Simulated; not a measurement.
# 1T-SrBr2 bilayer (AA) in a perpendicular field, part 3 of 3

What dipole does a perpendicular field induce in the 1T-SrBr2 bilayer (AA), and does the gap follow? A positive field points along +c.

Plane-wave DFT, PBEsol-D3(BJ), built-in PAW (the session's first sound run).

So far, gap along the path (eV): step 3 (single point, field 0, start network) 4.74; step 5 (field -0.03 V/Å) 4.74; step 6 (field 0.15 V/Å) 4.66; step 7 (field 0.25 V/Å) 4.52; step 8 (field -0.25 V/Å) 4.52.

## 9. Response, atoms held

This step: plane-wave DFT, PBEsol-D3(BJ), built-in PAW; response to a field along the normal, atoms held.

The dipoles give the slope, and the difference of two potentials shows where the field is screened.

This step gave:

- equivalent conductor thickness p/(ε₀AE): 8.156 Å
- distance between the outer atoms: 9.117 Å

The dipole of the cell by applied field:

```csv
applied field (V/Å),dipole of the cell (e·Å)
-0.250,-0.193
-0.030,-0.0232
0.000,-1.2e-6
0.030,0.0232
0.150,0.116
0.250,0.193
```

Local field over the applied field, running mean. From the potentials at -0.03 and 0.03 V/Å; running mean over 2.5 Å. The local field over applied field by z:

z (Å), local field over applied field and a bar from the least value:
```
        5      0.998 ##############################
        6      0.980 #############################
        7      0.854 ########################
        8      0.569 #############
        9      0.317 ##
       10      0.261 
       11      0.266 
       12      0.299 ##
       13      0.412 ######
       14      0.420 ######
       15      0.311 ##
       16      0.266 
       17      0.261 
       18      0.300 ##
       19      0.534 ###########
       20      0.826 #######################
       21      0.974 #############################
       22      0.997 ##############################
       23      1.000 ##############################
```

The induced electron density oscillates, so the rows of the table below give means over windows of 3.11 Å about each position, cut where the curve ends. Its maxima inside the range that stand out by 2 % of the span (Å: e/Å³ per V/Å): 8.1: 0.00325, 11.2: 8.5e-4, 14.1: 0.00232, 17.2: 9.2e-4. Its minima: 9.9: -9.2e-4, 13.0: -0.00232, 16.0: -8.5e-4, 19.1: -0.00325.

Electrons, planar mean, per unit field. Induced electron density against z; means over each step:

| z (Å) | induced electron density (e/Å³ per V/Å) |
| --- | --- |
| 5.65 | 1.8e-4 |
| 8.76 | 0.00104 |
| 11.87 | -5.0e-4 |
| 14.98 | 4.7e-4 |
| 18.09 | -8.8e-4 |
| 21.20 | -3.2e-4 |

The smaller of the gaps on the path and on the k-mesh, counted as 0 under 0.03 eV; in a wide-gap layer a fall can come from a state in the tilted vacuum. Table of gap by applied field:

| applied field (V/Å) | gap (eV) |
| --- | --- |
| -0.250 | 4.52 |
| -0.030 | 4.74 |
| 0.000 | 4.74 |
| 0.030 | 4.74 |
| 0.150 | 4.66 |
| 0.250 | 4.52 |

By hand: between -0.03 and 0.03 V/Å the dipole changes by 0.04640 e·Å, a slope of 0.7734 e·Å²/V. A perfect conductor of thickness t has p = ε₀AEt, so t = 180.95 × 0.7734 / 17.159 = 8.16 Å (e/ε₀ = 180.95 V·Å, A in Å²).

The induced dipole is that of a conductor 8.16 Å thick.

## 10. With spin-orbit coupling

This step: plane-wave DFT, PBE, fully relativistic PAW with spin-orbit coupling.

Heavy atoms split their bands by spin-orbit coupling, so this run uses fully relativistic files and two-component states.

Contents of input.yaml:

```yaml
crystal:
  lattice:
    - [4.4512747745, 0.0, 0.0]
    - [-2.2256373873, 3.8549170339, 0.0]
    - [0.0, 0.0, 27.1168095605]
  atoms:
    - { symbol: Br, position: [0.6666666667, 0.3333333333, 0.331897452] }
    - { symbol: Sr, position: [0.0, 0.0, 0.3899638047] }
    - { symbol: Br, position: [0.3333333333, 0.6666666667, 0.4476465857] }
    - { symbol: Br, position: [0.6666666667, 0.3333333333, 0.5523534143] }
    - { symbol: Sr, position: [0.0, 0.0, 0.6100361953] }
    - { symbol: Br, position: [0.3333333333, 0.6666666667, 0.668102548] }
kpoints:
  mp_grid: { grid: [12, 12, 1] }
  band_path: { path: [[0, 0, 0], [0.12, 0, 0]], npoints: 24 }
hamiltonian:
  xc: pbe
  pseudopotentials: { kind: paw_fr }
magnetization:
  noncollinear: true
  spin_orbit: true
scf:
  occupations: { method: fermi_dirac, width: 0.02585 }
  convergence: { dr2_threshold: 1.0e-09 }
efield:
  axis: 3
  dipole_correction: true
  ramp_position: 0.97
  ramp_width: 0.06
  amplitude: 0
output:
  write_potential: true
  write_density: true
  volumetric_format: npy
```

Launch:

```
$ dft run input.yaml --threads 4 --pin off --max-ram 6144MiB --backend cpu --events-out ev --progress --plain --runs-dir out
```

Numbers of over 12 decimals in the logs are rounded to 6 here.

The program printed:

```text
[...]
non-collinear run that drives no moment, with spin-orbit: no starting moment large enough to seed its density (crystal.atoms[].spin), no starting occupations that ask for one, no magnetisation constraint and no magnetic field, so the semilocal B_xc is pinned to zero
Crystal: 6 atoms, lattice volume = 465.305 Å³
Basis set: ecut = 420 eV, 9133 PW (Γ)
Bands: 60, of which v1, the nominal top of the filled ones, is band 48 counted from 1 (47 counted from 0)
Symmetry: 6 space group operations + 6 with time reversal
k-points: 19 of 144 (time reversal used)
Projection manifold: j_resolved (fully-relativistic pseudo-atomic orbitals)
[...]
SCF iter   1: F=—  HF=-18236.795675 eV  |F-HF|=—  |Δ(HF+E_count)|=         —  Δρ=1.34e-2  dr2=1.71e0  dr2_m=0.00e0 (ungated)  ethr=3.10e-3  |M|=0.00e0 ∫|m|=0.00e0 μB  |m|>n=0.0e0 m-floor=0.0e0 τ_xc=0.0e0  β_m=0.30  p=0.000 e·Å  D=9.30e-14 V/Å  ΔV_dip=-0.00 eV  dr2_dipole=2.60e-8  V_vac-E_F(+/−)=5.93/5.93 eV  ⟨swp⟩=16.8  Hψ=8113  notcnv=0
[...]
spin=Noncollinear: Resta preconditioning applied to the charge; magnetization (m_x, m_y, m_z) channels mix plain (no charge-response kernel on spin).
SCF iter   2: F=—  HF=-18236.484815 eV  |F-HF|=—  |Δ(HF+E_count)|=   3.11e-1  Δρ=8.31e-3  dr2=6.02e-1  dr2_m=0.00e0 (ungated)  ethr=3.10e-3  |M|=0.00e0 ∫|m|=0.00e0 μB  |m|>n=0.0e0 m-floor=0.0e0 τ_xc=0.0e0  β_m=0.51  p=0.000 e·Å  D=2.57e-5 V/Å  ΔV_dip=-0.00 eV  dr2_dipole=1.94e-8  V_vac-E_F(+/−)=5.49/5.49 eV  ⟨swp⟩=1.8  Hψ=1649  notcnv=0  defer=32
[...]
SCF iter  10: F=-18236.457640 eV  HF=-18236.457640 eV  |F-HF|=7.28e-12  |Δ(HF+E_count)|=  9.60e-10  Δρ=1.67e-7  dr2=1.16e-10  dr2_m=0.00e0 (ungated)  ethr=2.08e-12  |M|=0.00e0 ∫|m|=0.00e0 μB  |m|>n=0.0e0 m-floor=0.0e0 τ_xc=0.0e0  p=0.000 e·Å  D=4.16e-7 V/Å  ΔV_dip=-0.00 eV  dr2_dipole=3.26e-12  V_vac-E_F(+/−)=4.82/4.82 eV  ⟨swp⟩=16.8  Hψ=5342  notcnv=0
SCF 1 converged in 10 iterations: F = -18236.457640 eV  dr2 = 1.16e-10
[...]
SCF converged after 10 iterations
Magnetization: |M| = 0.0000 μB,  M = (+0.0000, +0.0000, +0.0000) μB
Absolute magnetization: 0.0000 μB (∫|m|)
  site 0: m = (+0.0000, +0.0000, +0.0000) μB, |m| = 0.0000 μB  (R = 1.24 Å)
  site 1: m = (+0.0000, +0.0000, +0.0000) μB, |m| = 0.0000 μB  (R = 1.24 Å)
  site 2: m = (+0.0000, +0.0000, +0.0000) μB, |m| = 0.0000 μB  (R = 1.24 Å)
  site 3: m = (+0.0000, +0.0000, +0.0000) μB, |m| = 0.0000 μB  (R = 1.24 Å)
  site 4: m = (+0.0000, +0.0000, +0.0000) μB, |m| = 0.0000 μB  (R = 1.24 Å)
  site 5: m = (+0.0000, +0.0000, +0.0000) μB, |m| = 0.0000 μB  (R = 1.24 Å)
Free energy (F): -18236.457640 eV
[...]
Internal energy: -18236.457640 eV  (E = F + TS)
E sigma→0 (E₀):  -18236.457640 eV
Fermi energy:    -0.447110 eV
Dipole field:    D = -0.000001 V/Å  (p = -0.000003 e·Å, saw-weighted, corrected)
Work function:   Φ+ = 4.8235 eV   Φ− = 4.8235 eV
[...]
--- Band table (eV; the first three rows and the last of 19) ---
  k-point 0: bands = [... 44 lower, -3.0375, -3.0375, -2.8709, -2.8709, 1.9282, 1.9282, 2.4838, 2.4838, ... 8 higher]
  k-point 1: bands = [... 44 lower, -3.1044, -3.1044, -2.8665, -2.8665, 2.1153, 2.1153, 2.6043, 2.6043, ... 8 higher]
  k-point 2: bands = [... 44 lower, -3.1589, -3.1589, -2.9037, -2.9037, 2.4443, 2.4443, 2.6518, 2.6518, ... 8 higher]
  k-point 18: bands = [... 44 lower, -3.4704, -3.4704, -3.3697, -3.3697, 3.0637, 3.0637, 3.3707, 3.3707, ... 8 higher]
```

The job ended after 73 s (4 threads of AMD EPYC 7R13 (Zen 3), shared host; peak memory 2.6 GiB).

Numbers from this step:

* gap on the k-mesh: 4.795 eV
* dipole along the normal: -3.02e-6 e·Å
* gap along the path: 4.794 eV
* smallest direct gap along the path: 4.799 eV
* ionisation energy, upper face: 7.243 eV
* electron affinity, upper face: 2.448 eV
* gap, the smaller of path and mesh: 4.794 eV

Electronic bands along the path, in eV, zero at the Fermi level of the run, which the smearing sets inside the gap:

```csv
point,band 45,band 46,band 47,band 48,band 49,band 50,band 51,band 52
Γ,-2.59,-2.59,-2.42,-2.42,2.38,2.38,2.93,2.93
halfway,-2.63,-2.63,-2.42,-2.42,2.48,2.48,3.00,3.00
end,-2.70,-2.70,-2.43,-2.43,2.73,2.73,3.12,3.12
```

The gap is 4.79 eV, with the valence edge 7.24 eV and the conduction edge 2.45 eV under the upper vacuum level.

## 11. With spin-orbit coupling, field 0.1 V/Å

The same in a field along the normal.

input.yaml, as its differences from that of step 10:

```diff
@@ -27,5 +27,5 @@
   dipole_correction: true
-  ramp_position: 0.97
-  ramp_width: 0.06
-  amplitude: 0
+  ramp_position: 0.9594
+  ramp_width: 0.0811
+  amplitude: 0.1
 output:
```

The program printed:

```text
[...]
Crystal: 6 atoms, lattice volume = 465.305 Å³
Basis set: ecut = 420 eV, 9133 PW (Γ)
Bands: 60, of which v1, the nominal top of the filled ones, is band 48 counted from 1 (47 counted from 0)
Symmetry: 6 space group operations + 6 with time reversal
k-points: 19 of 144 (time reversal used)
[...]
k-point 1: bands = [... 44 lower, -3.0587, -3.0361, -2.8509, -2.8432, 2.0834, 2.0890, 2.6180, 2.6181, ... 8 higher]
  k-point 2: bands = [... 44 lower, -3.1701, -3.1233, -2.8802, -2.8777, 2.4007, 2.4054, 2.6704, 2.6727, ... 8 higher]
  k-point 18: bands = [... 44 lower, -3.4290, -3.4286, -3.3473, -3.3327, 3.0418, 3.0429, 3.3201, 3.3209, ... 8 higher]
[key lines of the parts left out:]
SCF converged after 10 iterations
Magnetization: |M| = 0.0000 μB,  M = (+0.0000, +0.0000, +0.0000) μB
Free energy (F): -18236.461492 eV
Fermi energy:    -0.450057 eV
Dipole field:    D = 0.029955 V/Å  (p = 0.077027 e·Å, saw-weighted, corrected)
```

Run time: 74 s. Hardware: 4 threads; peak memory 2.6 GiB.

This step gave:

```yaml
gap_on_the_k_mesh: 4.745 eV
dipole_along_the_normal: 0.07703 e·Å
gap_along_the_path: 4.745 eV
smallest_direct_gap_along_the_path: 4.754 eV
gap_the_smaller_of_path_and_mesh: 4.745 eV
```

The dipole is 0.0770 e·Å, and the gap 4.745 eV.

## 12. A changed input

This step: plane-wave DFT, PBEsol-D3(BJ), built-in PAW.

A run with a changed input: it repeats the earlier run at 0.03 V/Å with scf.occupations.width from 0.02585 to 0.001, scf.occupations.method from fermi_dirac to cold and scf.n_extra_bands to 8.

input.yaml, the sections that differ from step 11:

```yaml
kpoints:
  mp_grid: { grid: [12, 12, 1] }
  band_path:
    path: [[0, 0, 0], [0.5, 0, 0], [0.33333333, 0.33333333, 0], [0, 0, 0]]
    npoints: 16
hamiltonian:
  xc: pbesol
  dispersion: d3bj
scf:
  occupations: { method: cold, width: 0.001 }
  convergence: { dr2_threshold: 1.0e-10 }
  n_extra_bands: 8
efield:
  axis: 3
  dipole_correction: true
  ramp_position: 0.97
  ramp_width: 0.06
  amplitude: 0.03
# crystal, output: as in step 11
# magnetization: removed
```

The program printed:

```text
[...]
Crystal: 6 atoms, lattice volume = 465.305 Å³
Basis set: ecut = 420 eV, 9133 PW (Γ)
Bands: 32, of which v1, the nominal top of the filled ones, is band 24 counted from 1 (23 counted from 0)
Symmetry: 6 space group operations
k-points: 19 of 144 (time reversal used)
[...]
SCF iter   1: F=—  HF=-17944.350339 eV  |F-HF|=—  |Δ(HF+E_count)|=         —  Δρ=1.29e-2  dr2=1.60e0  ethr=3.10e-3  p=0.031 e·Å  D=1.21e-2 V/Å  ΔV_dip=-0.33 eV  dr2_dipole=1.15e-4  V_vac-E_F(+/−)=6.33/5.92 eV  ⟨swp⟩=14.4  Hψ=4942  notcnv=0  defer=2
[...]
SCF iter  11: F=-17943.990346 eV  HF=-17943.990346 eV  |F-HF|=7.28e-12  |Δ(HF+E_count)|=  4.73e-11  S|Δr|=    0.00e0  Δρ=4.64e-8  dr2=7.74e-12  ethr=1.00e-12  p=0.023 e·Å  D=9.02e-3 V/Å  ΔV_dip=-0.24 eV  dr2_dipole=5.59e-15  V_vac-E_F(+/−)=5.21/4.71 eV  ⟨swp⟩=15.6  Hψ=2569  notcnv=0
SCF 1 converged in 11 iterations: F = -17943.990346 eV  dr2 = 7.74e-12
[...]
SCF converged after 11 iterations
Stability not checked: this state was not tested for a lower state beside it, because cold or Methfessel-Paxton smearing, or corrected tetrahedra, fill the levels in a way that the test cannot read (fill_not_monotonic; see scf.lower_state_search)
Free energy (F): -17943.990346 eV
[...]
Internal energy: -17943.990346 eV  (E = F + TS)
E sigma→0 (E₀):  -17943.990346 eV
Fermi energy:    -0.632693 eV
Step filling:    the computed levels leave a gap of 4.7398 eV = 4739.8 smearing widths at the electron count; against every level under it full and every level over it empty, smearing changes F+E_penalty+E_count by +0.00e0 meV and its σ→0 estimate by +0.00e0 meV
Dipole field:    D = 0.009023 V/Å  (p = 0.023202 e·Å, saw-weighted, corrected)
Work function:   not extracted (applied field tilts the vacuum); planar V_es + V_field profile in the machine report
[...]
--- Band table (eV; the first three rows and the last of 19) ---
  k-point 0: bands = [... 20 lower, -3.3790, -3.2501, -3.2501, -3.0268, 1.7365, 2.3441, 2.8624, 2.8624, ... 4 higher]
  k-point 1: bands = [... 20 lower, -3.4118, -3.3339, -3.2739, -3.0033, 1.9268, 2.4698, 2.7561, 2.8314, ... 4 higher]
  k-point 2: bands = [... 20 lower, -3.4953, -3.3388, -3.3065, -3.0239, 2.2717, 2.5091, 2.7108, 2.9643, ... 4 higher]
  k-point 18: bands = [... 20 lower, -3.7486, -3.5734, -3.5123, -3.5117, 2.9324, 3.2486, 3.2489, 3.4038, ... 4 higher]
```

Wall time 15 s (4 threads); peak memory 0.85 GiB.

Numbers from this step:

| Property | Result |
| --- | --- |
| gap on the k-mesh | 4.740 eV |
| dipole along the normal | 0.02320 e·Å |
| gap along the path | 4.737 eV |
| smallest direct gap along the path | 4.763 eV |
| gap, the smaller of path and mesh | 4.737 eV |

Electronic bands along the path, in eV, zero at the Fermi level of the run, which the smearing sets inside the gap:

```csv
point,band 21,band 22,band 23,band 24,band 25,band 26,band 27,band 28
Γ,-2.75,-2.62,-2.62,-2.39,2.37,2.98,3.50,3.50
halfway,-2.96,-2.79,-2.65,-2.48,2.79,3.05,3.74,4.07
M,-3.12,-2.96,-2.91,-2.68,2.44,2.76,4.40,4.52
halfway,-3.13,-2.96,-2.88,-2.75,2.87,3.15,4.20,4.28
K,-3.12,-2.94,-2.88,-2.88,3.57,3.88,3.88,4.04
halfway,-3.03,-2.91,-2.61,-2.55,3.17,3.24,3.52,3.73
Γ,-2.75,-2.62,-2.62,-2.39,2.37,2.98,3.50,3.50
```

| quantity | this run | earlier run | difference |
| --- | --- | --- | --- |
| dipole along the normal (e·Å) | 0.02320 | 0.02320 | 1.3e-7 |
| gap along the path (eV) | 4.737 | 4.737 | 8.9e-16 |
| smallest direct gap along the path (eV) | 4.763 | 4.763 | 0 |
| gap on the k-mesh (eV) | 4.740 | 4.740 | -1.5e-7 |

Nothing in the table moves by 0.01 in its unit (for the dipole 0.5 % and 5e-5 e·Å).

## 13. Varying the input

Another changed input: it repeats the earlier run at 0.03 V/Å with scf.occupations.method from fermi_dirac to cold and scf.occupations.width from 0.02585 to 0.01.

input.yaml, as its differences from that of step 12:

```diff
@@ -21,5 +21,4 @@
 scf:
-  occupations: { method: cold, width: 0.001 }
+  occupations: { method: cold, width: 0.01 }
   convergence: { dr2_threshold: 1.0e-10 }
-  n_extra_bands: 8
 efield:
```

The program printed:

```text
[...]
Crystal: 6 atoms, lattice volume = 465.305 Å³
Basis set: ecut = 420 eV, 9133 PW (Γ)
Bands: 30, of which v1, the nominal top of the filled ones, is band 24 counted from 1 (23 counted from 0)
Symmetry: 6 space group operations
k-points: 19 of 144 (time reversal used)
[...]
SCF iter   1: F=—  HF=-17944.350455 eV  |F-HF|=—  |Δ(HF+E_count)|=         —  Δρ=1.29e-2  dr2=1.60e0  ethr=3.10e-3  p=0.031 e·Å  D=1.21e-2 V/Å  ΔV_dip=-0.33 eV  dr2_dipole=1.15e-4  V_vac-E_F(+/−)=6.33/5.91 eV  ⟨swp⟩=15.4  Hψ=4590  notcnv=0
[...]
SCF iter  11: F=-17943.990346 eV  HF=-17943.990346 eV  |F-HF|=0.00e0  |Δ(HF+E_count)|=  3.27e-11  S|Δr|=    0.00e0  Δρ=4.12e-8  dr2=6.89e-12  ethr=1.00e-12  p=0.023 e·Å  D=9.02e-3 V/Å  ΔV_dip=-0.24 eV  dr2_dipole=1.81e-14  V_vac-E_F(+/−)=5.21/4.71 eV  ⟨swp⟩=15.0  Hψ=2160  notcnv=0
SCF 1 converged in 11 iterations: F = -17943.990346 eV  dr2 = 6.89e-12
[...]
SCF converged after 11 iterations
[...]
Free energy (F): -17943.990346 eV
[...]
Internal energy: -17943.990346 eV  (E = F + TS)
E sigma→0 (E₀):  -17943.990346 eV
Fermi energy:    -0.626329 eV
[...]
Dipole field:    D = 0.009023 V/Å  (p = 0.023202 e·Å, saw-weighted, corrected)
Work function:   not extracted (applied field tilts the vacuum); planar V_es + V_field profile in the machine report
[...]
--- Band table (eV; the first three rows and the last of 19) ---
  k-point 0: bands = [... 20 lower, -3.3790, -3.2501, -3.2501, -3.0268, 1.7365, 2.3441, 2.8624, 2.8624, ... 2 higher]
  k-point 1: bands = [... 20 lower, -3.4118, -3.3339, -3.2739, -3.0033, 1.9268, 2.4698, 2.7561, 2.8314, ... 2 higher]
  k-point 2: bands = [... 20 lower, -3.4953, -3.3388, -3.3065, -3.0239, 2.2717, 2.5091, 2.7108, 2.9643, ... 2 higher]
  k-point 18: bands = [... 20 lower, -3.7486, -3.5734, -3.5123, -3.5117, 2.9324, 3.2486, 3.2489, 3.4038, ... 2 higher]
```

Wall time 14 s (4 threads); peak memory 0.84 GiB; 55 s of CPU time.

Electronic bands along the path, in eV, zero at the Fermi level of the run, which the smearing sets inside the gap:

```csv
point,band 21,band 22,band 23,band 24,band 25,band 26,band 27,band 28
Γ,-2.75,-2.62,-2.62,-2.40,2.36,2.97,3.49,3.49
halfway,-2.97,-2.80,-2.65,-2.48,2.78,3.04,3.74,4.07
M,-3.13,-2.96,-2.92,-2.69,2.43,2.75,4.40,4.52
halfway,-3.14,-2.97,-2.89,-2.76,2.86,3.15,4.19,4.27
K,-3.12,-2.95,-2.89,-2.89,3.56,3.87,3.88,4.03
halfway,-3.04,-2.91,-2.62,-2.56,3.17,3.23,3.51,3.73
Γ,-2.75,-2.62,-2.62,-2.40,2.36,2.97,3.49,3.49
```

| quantity | this run | earlier run | difference |
| --- | --- | --- | --- |
| dipole along the normal (e·Å) | 0.02320 | 0.02320 | 3.8e-8 |
| gap along the path (eV) | 4.737 | 4.737 | 8.9e-16 |
| smallest direct gap along the path (eV) | 4.763 | 4.763 | 0 |
| gap on the k-mesh (eV) | 4.740 | 4.740 | -1.9e-8 |

Nothing in the table moves by 0.01 in its unit (for the dipole 0.5 % and 5e-5 e·Å).

## 14. Outcome

```yaml
gap_without_field: 4.74 eV
ionisation_energy_upper_face: 7.34 eV
electron_affinity_upper_face: 2.60 eV
equivalent_conductor_thickness_atoms_held: 8.16 Å
```

**Reading.** The induced dipole equals that of a perfect conductor 8.16 Å thick, while the outer atoms lie 9.12 Å apart; an out-of-plane ε follows only once a thickness t is chosen, by 1 − 1/ε = 8.16 Å / t. The gap goes from 4.74 eV to 4.52 eV at -0.25 V/Å. In a field the lowest empty level of a wide-gap layer can be a state in the vacuum, whose place depends on the cell. With the field reversed the gap is 4.52 eV at 0.25 V/Å. Semilocal functionals give gaps that are too small, and excitons are not included. The field series itself is without spin-orbit coupling. With this functional, D3(BJ) tends to leave the relaxed cell short of measured lattice constants, by some per cent.

[Logs are printed without paths, hosts, clocks, repeated set-up lines and the standing remarks that a program may print on its own settings, such as how far it seeks lower states.]

[Hosts, paths, dates, database ids (printed as entryN), source tags and the programs' standing remarks are cut or masked in the printed files.]

[Maps of the electrostatic potential energy from the program leave out the sawtooth potential of an applied field or a dipole correction, so their vacuum need not be flat; planar profiles and work functions include it.]
